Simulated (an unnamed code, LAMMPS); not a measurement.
## Finding the fault: glassy 61P2O5-28SrO-11Al2O3 (mol %) (97 atoms)

Program: the unnamed code. The cell: 22 P, 5 Sr, 4 Al and 66 O.

Input file input.yaml:

```yaml
crystal:
  lattice:
    - [11.09234, 0.0, 0.0]
    - [0.0, 11.09234, 0.0]
    - [0.0, 0.0, 11.09234]
  atoms:
    - { symbol: P, position: [0.42168, 0.49255, 0.64361] }
    - { symbol: P, position: [0.22494, 0.91284, 0.40971] }
    - { symbol: P, position: [0.44825, 0.81542, 0.96527] }
    - { symbol: P, position: [0.09013, 0.64054, 0.73732] }
    - { symbol: P, position: [0.9796, 0.30938, 0.7935] }
    - { symbol: P, position: [0.69205, 0.44258, 0.57523] }
    - { symbol: P, position: [0.31883, 0.35939, 0.0155] }
    - { symbol: P, position: [0.13614, 0.18466, 0.13593] }
    - { symbol: P, position: [0.83237, 0.97508, 0.38557] }
    - { symbol: P, position: [0.58268, 0.42027, 0.08921] }
    - { symbol: P, position: [0.94626, 0.22133, 0.33217] }
    - { symbol: P, position: [0.02591, 0.82325, 0.25865] }
    - { symbol: P, position: [0.72288, 0.11785, 0.04063] }
    - { symbol: P, position: [0.78094, 0.70154, 0.57711] }
    - { symbol: P, position: [0.95757, 0.55678, 0.28459] }
    - { symbol: P, position: [0.68783, 0.32335, 0.33172] }
    - { symbol: P, position: [0.3599, 0.76728, 0.58895] }
    - { symbol: P, position: [0.40475, 0.25408, 0.76909] }
    [... 73 atom lines left out ...]
    - { symbol: O, position: [0.63305, 0.36618, 0.21115] }
    - { symbol: O, position: [0.36325, 0.6327, 0.62298] }
    - { symbol: O, position: [0.34217, 0.28661, 0.8932] }
    - { symbol: O, position: [0.34112, 0.31167, 0.33273] }
    - { symbol: O, position: [0.96236, 0.51352, 0.41745] }
    - { symbol: O, position: [0.39446, 0.93267, 0.91749] }
kpoints:
  mp_grid: { grid: [1, 1, 1] }
hamiltonian:
  xc: pbe
scf:
  occupations: { method: fermi_dirac, width: 0.3 }
  n_extra_bands: 0
  max_iter: 75
output:
  forces: true
```

Run with:

```sh
$ dft run input.yaml --threads 4 --pin off --max-ram 8192MiB --backend cpu --events-out ev --progress --plain --runs-dir out
```

The program printed:

```text
Error: inconsistent input (scf.n_extra_bands, scf.occupations.method): n_bands = 284 leaves no empty band above the 284 bands per channel that the deck's 568 electrons occupy, and the occupations search for the Fermi level (a smearing at a finite width, or tetrahedra): [...]
```

Elapsed: 0.14 s, on 4 threads of AMD EPYC 7R43, shared host; peak memory 0.096 GiB.

Q: Name the fault and the fix.

Too few bands: scf.n_extra_bands = 0, scf.occupations.method = "fermi_dirac" and scf.occupations.width = 0.3.

The fix is to take out scf.n_extra_bands.

The program refused it before any cycle.

[Logs are printed without paths, hosts, clocks, repeated set-up lines and the standing remarks that a program may print on its own settings, such as how far it seeks lower states.]

[Hosts, paths, dates, database ids (printed as entryN), source tags and the programs' standing remarks are cut or masked in the printed files.]
